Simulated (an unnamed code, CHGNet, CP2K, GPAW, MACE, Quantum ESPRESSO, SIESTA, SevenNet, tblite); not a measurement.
## Σ7 (111) twist boundary in a MgS-YS solid solution (84 atoms) in other programs, against a plane-wave reference

How near do other programs and methods come to a plane-wave reference for Σ7 (111) twist boundary in a MgS-YS solid solution (84 atoms)? A plane-wave run serves as the reference.

Calculated with Quantum ESPRESSO 7.5; Kohn-Sham DFT, PBE, SSSP efficiency 1.3.0 pseudopotentials, plane waves.

## Step 1: The structure

The cell holds 84 atoms: 38 Mg, 42 S and 4 Y. Its edges and angles: a = 9.782 Å, b = 9.782 Å, c = 19.373 Å, α = 90.0°, β = 90.0°, γ = 120.0°. Rock-salt MgS lattice (a = 5.2289 Å, the value set for the mixture); two grains turned against each other by 38.21 deg about [111]; 1 x 1 coincidence cells, 1 lattice periods a grain, two boundaries a cell, upper grain shifted by [0, 0] of the boundary cell and opened by 0.63 Å, no atom removed; 4 of 42 Mg sites given to Y at random (lattice constant by Vegard's rule between MgS and YS); not relaxed, displaced by a Gaussian of 0.02 Å. Then every atom was moved at random, 0.05 Å r.m.s. a Cartesian component. Regions: lower grain, 42 atoms (20 Mg, 21 S and 1 Y); upper grain, 42 atoms (18 Mg, 21 S and 3 Y). The structure's axis is c.

## Step 2: The reference run

Contents of pw.in:

```
&control
  calculation = 'scf'
  pseudo_dir = './pseudo'
  outdir = './tmp'
  disk_io = 'none'
  tprnfor = .true.
  tstress = .true.
/
&system
  ibrav = 0
  nat = 84
  ntyp = 3
  ecutwfc = 45
  ecutrho = 360
  nosym = .true.
  occupations = 'smearing'
  smearing = 'fd'
  degauss = 0.003675
/
&electrons
  conv_thr = 4.2e-07
  electron_maxstep = 100
  mixing_beta = 0.2
  mixing_mode = 'local-TF'
  diagonalization = 'david'
/
ATOMIC_SPECIES
Mg 24.305 Mg.upf
S 32.060 S.upf
Y 88.906 Y.upf
CELL_PARAMETERS angstrom
9.78238 0.00000 0.00000
-4.89119 8.47179 0.00000
0.00000 0.00000 19.37344
ATOMIC_POSITIONS crystal
Mg 0.86032 0.56704 0.00142
S 0.09355 0.61765 0.08324
Mg 0.71029 0.13320 0.00136
S 0.95521 0.19767 0.07908
Mg 0.91015 0.37802 0.16022
S 0.13000 0.42232 0.23020
Mg 0.96172 0.18732 0.31446
S 0.19225 0.23527 0.39019
Mg 0.57595 0.71569 0.99879
S 0.81071 0.75726 0.08045
Mg 0.76009 0.95588 0.15395
S 0.00070 0.99762 0.23620
[... 68 atom lines left out ...]
Mg 0.10763 0.48054 0.81133
S 0.32722 0.66278 0.89039
Mg 0.23475 0.18084 0.81300
S 0.48926 0.38218 0.89207
K_POINTS gamma
```

Started as:

```console
OMP_NUM_THREADS=1 mpirun -np 4 pw.x -in pw.in > output.txt
```

Log:

```text
Program PWSCF
     gamma-point specific algorithms are used
     one sub-group per band group will be used
     scalapack distributed-memory algorithm (size of sub-group:  2*  2 procs)
     Parallelization info
     sticks:   dense  smooth     PW     G-vecs:    dense   smooth      PW
     Min        2115    1061    266               312415   110533   13803
     Max        2118    1066    269               312430   110534   13806
     Sum        8467    4255   1069              1249691   442135   55219
     bravais-lattice index     =            0
     lattice parameter (alat)  =      18.4860  a.u.
     unit-cell volume          =   10834.8538 (a.u.)^3
     number of atoms/cell      =           84
     number of atomic types    =            3
     number of electrons       =       372.00
[... lines left out ...]
     scf convergence threshold =      4.2E-07
[... lines left out ...]
     number of k points=     1  Fermi-Dirac smearing, width (Ry)=  0.0037
[... lines left out ...]
     total energy              =   -2648.30841689 Ry
[... lines left out ...]
     total energy              =   -2646.79017488 Ry
[... lines left out ...]
     total energy              =   -2647.45147944 Ry
[... lines left out ...]
     total energy              =   -2647.43864702 Ry
[... lines left out ...]
     total energy              =   -2647.43864724 Ry
[... lines left out ...]
    -7.9806  -7.8896  -7.4106  -7.2857  -7.2258  -7.2109  -7.1498  -7.1263
[...]
8.6379   8.6980   8.7921   8.8377   8.9168   9.0032   9.0250   9.0698
     9.1034   9.1850   9.2178   9.2962   9.3256   9.3290   9.4004   9.4367
     9.4967   9.5535   9.6054   9.6395   9.6832   9.7172   9.7787
     the Fermi energy is     7.7590 ev
!    total energy              =   -2647.43864694 Ry
     estimated scf accuracy    <       0.00000035 Ry
     smearing contrib. (-TS)   =      -0.01336642 Ry
     internal energy E=F+TS    =   -2647.42528052 Ry
     The total energy is F=E-TS. E is the sum of the following terms:
     one-electron contribution =    -212.91334749 Ry
     hartree contribution      =     275.61132893 Ry
     xc contribution           =    -509.55721891 Ry
     ewald contribution        =   -1012.17753687 Ry
     one-center paw contrib.   =   -1188.38850617 Ry
     convergence has been achieved in  18 iterations
     negative rho (up, down):  1.736E-01 0.000E+00
     Forces acting on atoms (cartesian axes, Ry/au):
     atom    1 type  1   force =    -0.00678477    0.00335535    0.00641072
     atom    2 type  2   force =     0.00352935    0.00157397   -0.05066485
     atom    3 type  1   force =     0.01086993    0.01485245    0.00552196
[...]
atom   83 type  1   force =     0.01641384    0.00876362    0.03519803
     atom   84 type  2   force =    -0.02323425    0.01880808   -0.04400545
     Total force =     0.492455     Total SCF correction =     0.001512
     Computing stress (Cartesian axis) and pressure
     negative rho (up, down):  1.736E-01 0.000E+00
          total   stress  (Ry/bohr**3)                   (kbar)     P=       28.15
   0.00027056   0.00001751   0.00000992           39.80        2.58        1.46
   0.00001751   0.00022136   0.00003604            2.58       32.56        5.30
   0.00000992   0.00003604   0.00008208            1.46        5.30       12.07
     Message from routine punch:
     Nothing written, as per user request (disk_io='none')
```

Elapsed: 5.5 min, on 4 MPI ranks of Intel Xeon Platinum 8259CL at 2.50GHz (Skylake/Cascade Lake), shared host; peak memory 4 GiB.

Banners, paths, timers and routine set-up lines are dropped from the logs unmarked, and long logs keep their key lines alone; longer cuts are marked.

Numbers from this run:

- r.m.s. force component: 0.7976 eV/Å
- longest force: 6.324 eV/Å
- pressure: 2.814 GPa

## Step 3: Local order

g(r), total and by pair (bins of 0.2 Å):

```tsv
r (Å)	total	S-S	S-Mg	S-Y	Mg-Mg	Mg-Y	Y-Y
2.10	0.04	0.00	0.00	0.81	0.00	0.00	0.00
2.30	0.27	0.00	0.59	0.00	0.00	0.00	0.00
2.50	2.34	0.00	4.53	6.00	0.00	0.00	0.00
2.70	3.21	0.00	6.54	5.31	0.00	0.00	0.00
2.90	0.15	0.00	0.29	0.48	0.00	0.00	0.00
3.10	0.17	0.00	0.39	0.00	0.00	0.00	0.00
3.30	0.00	0.00	0.00	0.00	0.00	0.00	0.00
3.50	0.71	1.84	0.16	0.00	0.56	1.31	0.00
3.70	4.50	8.26	0.23	0.56	9.04	10.45	0.00
3.90	0.85	1.51	0.08	0.00	1.79	1.68	0.00
4.10	0.27	0.30	0.21	0.00	0.41	0.24	0.00
4.30	0.29	0.32	0.30	0.80	0.15	0.24	0.00
4.50	1.75	0.04	3.46	3.39	0.04	0.20	0.00
4.70	0.64	0.33	0.94	0.88	0.41	0.19	0.00
4.90	0.23	0.27	0.17	0.31	0.26	0.34	0.00
5.10	0.58	1.07	0.20	0.14	0.88	0.80	0.00
5.30	0.96	1.41	0.38	0.26	1.68	1.36	5.69
5.50	0.27	0.29	0.25	0.13	0.38	0.00	0.00
5.70	1.39	0.20	2.59	2.31	0.27	0.00	0.00
5.90	2.72	0.21	5.24	5.72	0.08	0.25	0.00
6.10	0.32	0.31	0.42	0.10	0.17	0.34	0.00
6.30	1.73	3.07	0.56	0.85	2.62	2.72	3.96
6.50	1.74	2.96	0.20	0.36	3.49	4.12	1.84
6.70	0.41	0.56	0.32	0.00	0.57	0.19	0.00
6.90	0.29	0.50	0.13	0.08	0.41	0.44	0.00
7.10	0.39	0.24	0.47	0.53	0.35	0.42	0.00
7.30	1.07	1.73	0.44	0.43	1.60	1.95	1.47
7.50	0.85	1.42	0.22	0.20	1.70	1.06	0.00
```

Bonds by pair of elements; cutoffs follow the first minimum of g(r), held within bounds set by covalent radii, and pairs that aren't listed don't count as bonded:

```tsv
pair A-B	cutoff (Å)	bonds	mean length (Å)	spread (Å)	shortest (Å)	B about A	A about B
S-Mg	2.93	201	2.61	0.1	2.24	4.79	5.29
S-Y	3.45	22	2.59	0.133	2.20	0.524	5.5
```

How many atoms have how many bonded neighbours:

```tsv
element	mean	3	4	5	6
Mg	5.29	2	10	1	25
S	5.31	1	13	0	28
Y	5.5	0	1	0	3
```

## Step 4: The other programs

The programs:
- CHGNet: machine-learned potential, published weights.
- CP2K 2026.2: Gaussian basis with GTH pseudopotentials and a plane-wave density; labels give functional, basis (MOLOPT sets; SR short-range, UZH the newer set with its own potentials), grid cutoff/relative cutoff and solver (OT: orbital transformation; TRS4, TC2, SIGN: linear-scaling purification with its sparsity filter), or its built-in tight binding.
- GPAW 26.7.0: PAW with atomic orbitals (LCAO), plane waves or a real-space grid of spacing h.
- MACE: machine-learned potential, published weights.
- SIESTA 5.4.2: numerical atomic orbitals, whose automatically made sets are far from complete, with PseudoDojo norm-conserving potentials that we converted to its format (checked against plane waves on the same files for H, C, O, Si, Ge and Ca alone); labels give functional, basis size, energy shift and mesh cutoff.
- SevenNet: machine-learned potential, published weights.
- tblite 0.8.0: extended tight binding, driven from Python.

All use the same cell and atoms; the electronic-structure runs use the same k-mesh, and an electronic temperature of 580 K (0.05 eV) where levels are smeared.

Differences are against the plane-wave reference, forces as r.m.s. over components; share is that over the reference's r.m.s. force, slope the least-squares factor from reference forces to these. Total energies of different programs have different zeros and aren't compared.

```tsv
run	Δ force, r.m.s. (meV/Å)	share (%)	slope	Δ pressure (GPa)	cores	CPU time	memory (GiB)
reference	-	-	-	-	4	22 min	4.0
CHGNet r2SCAN potential	297	37.3	0.715	-2.01	1	-	-
CP2K PBE, DZVP-MOLOPT-SR, 420/50 Ry, diagonalisation (coarse)	1683	211	1.068	1.93	2	-	-
GPAW PBE, LCAO dzp, h 0.2 Å, other mixer settings	70.7	8.87	1.061	-	1	-	-
MACE MP-0b2 small potential	175	22.0	0.977	-1.10	1	-	-
SIESTA PBE, DZP, shift 0.01 Ry, mesh 500 Ry	104	13.1	1.064	0.479	2	-	-
SIESTA PBE, DZP, shift 0.02 Ry, mesh 500 Ry	85.9	10.8	1.041	-2.33	2	-	-
SIESTA PBEsol, DZP, shift 0.01 Ry, mesh 500 Ry	104	13.1	1.028	-1.69	2	-	-
SevenNet l3i5 potential	124	15.5	0.960	-0.665	1	-	-
tblite GFN1-xTB	373	46.8	0.739	-3.35	1	-	-
```

Rows marked coarse were listed beforehand as settings not expected to be converged; some can still land near the reference.

CPU time is summed over cores on a shared host, where runs went side by side, so it is rough. Memory under MPI is the largest rank's times the ranks.

Runs without a result: GPAW PBE, LCAO dzp, h 0.2 Å (cut off at its time limit); GPAW PBE, LCAO szp(dzp), h 0.2 Å (cut off at its time limit).

Mean charges by element (e), by run and scheme:

```tsv
run	scheme	Mg	S	Y
SIESTA PBE, DZP, shift 0.01 Ry, mesh 500 Ry	Hirshfeld	+0.28	-0.26	+0.10
SIESTA PBE, DZP, shift 0.02 Ry, mesh 500 Ry	Hirshfeld	+0.25	-0.23	+0.07
SIESTA PBEsol, DZP, shift 0.01 Ry, mesh 500 Ry	Hirshfeld	+0.26	-0.25	+0.09
tblite GFN1-xTB	Mulliken	+0.43	-0.43	+0.48
```

## Step 5: What came out

| Item | Value |
| --- | --- |
| reference r.m.s. force component | 0.798 eV/Å |
| nearest in forces | GPAW PBE, LCAO dzp, h 0.2 Å, other mixer settings, 8.9 % |
| farthest in forces | CP2K PBE, DZVP-MOLOPT-SR, 420/50 Ry, diagonalisation (coarse), 211 % |

**Reading.** The PBE runs in local orbitals, coarse settings apart, differ by 8.9 % (GPAW PBE, LCAO dzp, h 0.2 Å, other mixer settings) to 13 % (SIESTA PBE, DZP, shift 0.01 Ry, mesh 500 Ry); basis, grid and potentials can all enter. Tight binding differs by 47 % (tblite GFN1-xTB); it is another model, with fitted parameters of its own, and the xTB methods hold dispersion. Machine-learned potentials differ by 16 % (SevenNet l3i5 potential) to 37 % (CHGNet r2SCAN potential); they were trained on other programs' data, some at another functional. Rows with another functional or a dispersion term differ by 13 % (SIESTA PBEsol, DZP, shift 0.01 Ry, mesh 500 Ry), which mixes the change of model with differences of basis and potentials. Runs with settings chosen to be coarse differ by 211 % (CP2K PBE, DZVP-MOLOPT-SR, 420/50 Ry, diagonalisation), their programs' other errors included. In pressure, SIESTA PBE, DZP, shift 0.02 Ry, mesh 500 Ry misses by -2.3 GPa, at the same functional. Charges hang on model, scheme and program or settings: among these rows the mean for Y runs from +0.07 to +0.48 e. In the reference: levels near the Fermi energy are neither full nor empty under the smearing, so no gap is quoted. In the reference: first main peaks of g(r), for some of the pairs, lie near 3.69 Å (S-S), 2.62 Å (S-Mg), 2.59 Å (S-Y), 3.70 Å (Mg-Mg) and 3.69 Å (Mg-Y). Periodic xTB results under one method name differ between programs and library versions. The potentials hold different valence shells: 372 electrons in the reference, 676 in SIESTA, 676 in CP2K with DZVP-MOLOPT-SR and 676 in GPAW; this bears on differences. The reference's pressure holds the uncorrected Pulay stress of its 45 Ry basis, so small pressure differences, and their order, may be the reference's own error. Machine-learned potentials mimic data converged in k, so the reference's own k-point error enters their differences. The host structure and its lattice constant were typed by rule, without a check against the phase diagram. The reference's pressure of 2.8 GPa belongs to a cell and atoms that aren't relaxed at this level. The electronic-structure runs sample only Γ, in a cell whose shortest periodic width is 8 Å, which is coarse for a cell with partly filled levels.

[Also dropped from logs without a mark: logging warnings of Python, and SIESTA's first energy breakdown and zero terms.]

[Logs are printed without paths, hosts, clocks, repeated set-up lines and the standing remarks that a program may print on its own settings, such as how far it seeks lower states.]

[Hosts, paths, dates, database ids (printed as entryN), source tags and the programs' standing remarks are cut or masked in the printed files.]
